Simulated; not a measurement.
# Relaxing Ge(100) slab, H on both faces (128 atoms), part 2 of 2

Aim: bring Ge(100) slab, H on both faces (128 atoms) to a nearby minimum of the energy and see what moves.

Kohn-Sham DFT, PBE, PAW (set soft_2), plane waves.

The cell: 64 Ge and 64 H. Only the Γ point is sampled, in a cell whose shortest periodic width is 16 Å.

So far. Step 3 (Relaxation): The relaxation changed the energy by -28.9 meV/atom, and atoms moved by 0.58 Å r.m.s., 1.1 Å at most.

**5. Single point at the relaxed geometry (continued)**

Electrostatic potential energy in the cb plane at fractional x = 0.371, with atoms of Ge and H within 0.2 Å of it. With pseudopotentials it is smooth inside the atoms' cores, unlike the true potential.

Ten even steps from '0' (-35 eV) to '9' (4 eV), each cell a mean:
```
99999999999999995279999984000546999999999999
99999999999999986468999998656845999999999999
99999999999999851004899999999999999999999999
99999999999994351004899999834999999999999999
99999999999997686568999998745899999999999999
99999999999999998999999984101699999999999999
99999999999999961699999983000557999999999999
99999999999999974578999998556746999999999999
99999999999999830016999999989999999999999999
99999999999996630016999999726999999999999999
99999999999995786678999998637999999999999999
99999999999999999999999972002799999999999999
99999999999999953899999972002658999999999999
99999999999999954689999987557748999999999999
99999999999999720037999999989999999999999999
99999999999986610027999999726999999999999999
99999999999972675579999997647999999999999999
99999999999999999999999972002799999999999999
99999999999999983699999972002537999999999999
99999999999999974589999997667757999999999999
99999999999999841026899999999999999999999999
99999999999995530015899999844999999999999999
99999999999983475468999998645899999999999999
99999999999999999899999984001589999999999999
```
Columns run along c (18.0 Å; values clipped at the 3rd and 97th percentile), rows up along b (16.0 Å). Atoms in or near the plane, at fractional coordinates: Ge at (0.39, 0.11), Ge at (0.62, 0.99), Ge at (0.38, 0.36), Ge at (0.61, 0.24), Ge at (0.38, 0.62), Ge at (0.61, 0.49), Ge at (0.39, 0.87), Ge at (0.62, 0.74), H at (0.37, 0.21), H at (0.31, 0.07), H at (0.63, 0.09), H at (0.70, 0.95), H at (0.36, 0.46), H at (0.30, 0.32) and more.

ELF in the cb plane at fractional x = 0.371, with atoms of Ge and H within 0.2 Å of it. It is the smooth field of the valence electrons, not physical close to the nuclei.

Ten even steps from '0' (0.00 × 1e-1) to '9' (9.98 × 1e-1), each cell a mean:
```
00000000000000179995000243102799998510000000
00000000000001267774100123334899998510000000
00000000024777642113310000122234542000000000
00000000169999962013420003899830000000000000
00000000147999973334310014788841000000000000
00000000000122223210000133112345542000000000
00000000000002799961000243102699997410000000
00000000000002688752000134334899998510000000
00000000013455431023200001232246653100000000
00000000258999841124310015999610000000000000
00000000158999963333200025788620000000000000
00000000001333222110000232113455532000000000
00000000000003799840001342003899997300000000
00000000000004888741000233335999997300000000
00000000012344431133200001232234431000000000
00000000268999730024300015999610000000000000
00000000379999963333100025677620000000000000
00000000025665322210000232112466642000000000
00000000000000489961000343103899997300000000
00000000000001688862000133335999996200000000
00000000012444432123200000133223320000000000
00000000258999840014310003899840000000000000
00000000279999973233200014678741000000000000
00000000024676422321000133112356542100000000
```
Columns run along c (18.0 Å), rows up along b (16.0 Å). Atoms in or near the plane, at fractional coordinates: Ge at (0.39, 0.11), Ge at (0.62, 0.99), Ge at (0.38, 0.36), Ge at (0.61, 0.24), Ge at (0.38, 0.62), Ge at (0.61, 0.49), Ge at (0.39, 0.87), Ge at (0.62, 0.74), H at (0.37, 0.21), H at (0.31, 0.07), H at (0.63, 0.09), H at (0.70, 0.95), H at (0.36, 0.46), H at (0.30, 0.32) and more.

Mean Löwdin charges: Ge +0.09, H -0.04 e (they miss 0.31 % of the electrons, so they add up to more than the cell's charge). Charges this small depend on the projection, at times even in sign. The largest share in the top eV of filled states is Ge p (91 % of the projected weight), and in the lowest eV of empty states Ge p (56 % of the projected weight). The potential stands 5.00 eV above the highest filled level over the upper face and 5.00 eV under the lower one, a reading of the ionisation potential at this level on the run's k-points.

The surroundings of Ge3, whose charge lies farthest from its element's mean, nearest first, numbered as they follow in the input and with coordinates relative to it.

| atom | x | y | z | distance (Å) | bonds | Löwdin charge (e) |
| --- | --- | --- | --- | --- | --- | --- |
| Ge3 | 0.00 | 0.00 | 0.00 | 0.00 | 4 | 0.00 |
| Ge8 | 1.90 | -0.57 | 1.43 | 2.45 | 4 | 0.17 |
| Ge56 | -2.02 | -0.02 | 1.40 | 2.46 | 4 | 0.17 |
| Ge2 | -0.04 | -2.08 | -1.32 | 2.46 | 4 | 0.00 |
| Ge6 | 0.06 | 1.93 | -1.54 | 2.47 | 4 | 0.01 |
| H71 | 1.38 | -1.81 | 2.19 | 3.16 | 1 | -0.04 |
| H120 | -2.35 | 1.41 | 1.85 | 3.31 | 1 | -0.05 |
| H119 | -1.78 | -0.82 | 2.70 | 3.33 | 1 | -0.03 |
| H72 | 2.27 | 0.46 | 2.52 | 3.42 | 1 | -0.03 |

The column of bonds counts only the pairs Ge-Ge within 2.88 Å, Ge-H within 1.89 Å; other neighbours, such as metal atoms beside each other in a compound, aren't counted, and periodic images can show an atom twice.

**6. A run with a doubtful setting**

A doubtful change is made on purpose, to see how the program answers.

Contents of input.yaml:

```yaml
crystal:
  lattice:
    - [16.00324, 0.0, 0.0]
    - [0.0, 16.00324, 0.0]
    - [0.0, 0.0, 18.01019]
  atoms:
    [... the 128 atom lines of step 2 ...]
kpoints:
  mp_grid: { grid: [1, 1, 1] }
hamiltonian:
  xc: pbe
scf:
  occupations: { method: fixed }
  max_iter: 50
output:
  forces: true
basis:
  ecutrho_ratio: 0
```

Command:

```bash
> dft run input.yaml --threads 8 --pin off --max-ram 15872MiB --backend cpu --events-out ev --progress --plain --runs-dir out
```

Run time: 0.05 s. Hardware: 8 threads of Arm Neoverse V2, shared host; peak memory 0.067 GiB.

The program refused the input before any cycle.

The program's message: “Error: invalid value for `basis.ecutrho_ratio`: must be in [1, 1024]; got 0”

The fault in the input: a density cutoff under the waves' own (basis.ecutrho_ratio = 0). The fix is to take out basis.ecutrho_ratio.

**7. Outcome**

- energy change in the relaxation: -28.85 meV/atom
- r.m.s. displacement: 0.58 Å
- largest displacement: 1.13 Å
- free energy per atom: -2155.2679 eV/atom
- r.m.s. force component: 0.00693 eV/Å
- gap (highest filled to lowest empty level): 1.989 eV
- potential in mid-vacuum, over the Fermi level: 5.004 eV
- wall time of the 3 DFT runs: 12 min

What this shows: Relaxation lowers the energy by 28.9 meV/atom and moves atoms by 0.58 Å r.m.s.; the r.m.s. force component goes from 0.39 to 0.0069 eV/Å, and the gap from 1.76 to 1.99 eV. By the final cutoffs no bond was broken or made. From the first step to the last the energy fell by 3.693 eV, and the largest move was 1.13 Å (H125). The Ge-H bonds change most in mean length: from 1.526 Å (spread 0.029) to 1.545 Å (spread 0.002). Counting bonds as in the table, all Ge atoms have 4 and all H atoms have 1 bonded neighbour. The highest filled and lowest empty levels differ by 1.99 eV at Γ alone; the mesh holds the band edges only if they fold onto it, so the gap at this level can be narrower or closed, and states at the surface or the caps may set it. The potential stands 5.00 eV above the highest filled level over the upper face and 5.00 eV under the lower one, a reading of the ionisation potential at this level on the run's k-points.

[Logs are printed without paths, hosts, clocks, repeated set-up lines and the standing remarks that a program may print on its own settings, such as how far it seeks lower states.]

[Hosts, paths, dates, database ids (printed as entryN), source tags and the programs' standing remarks are cut or masked in the printed files.]
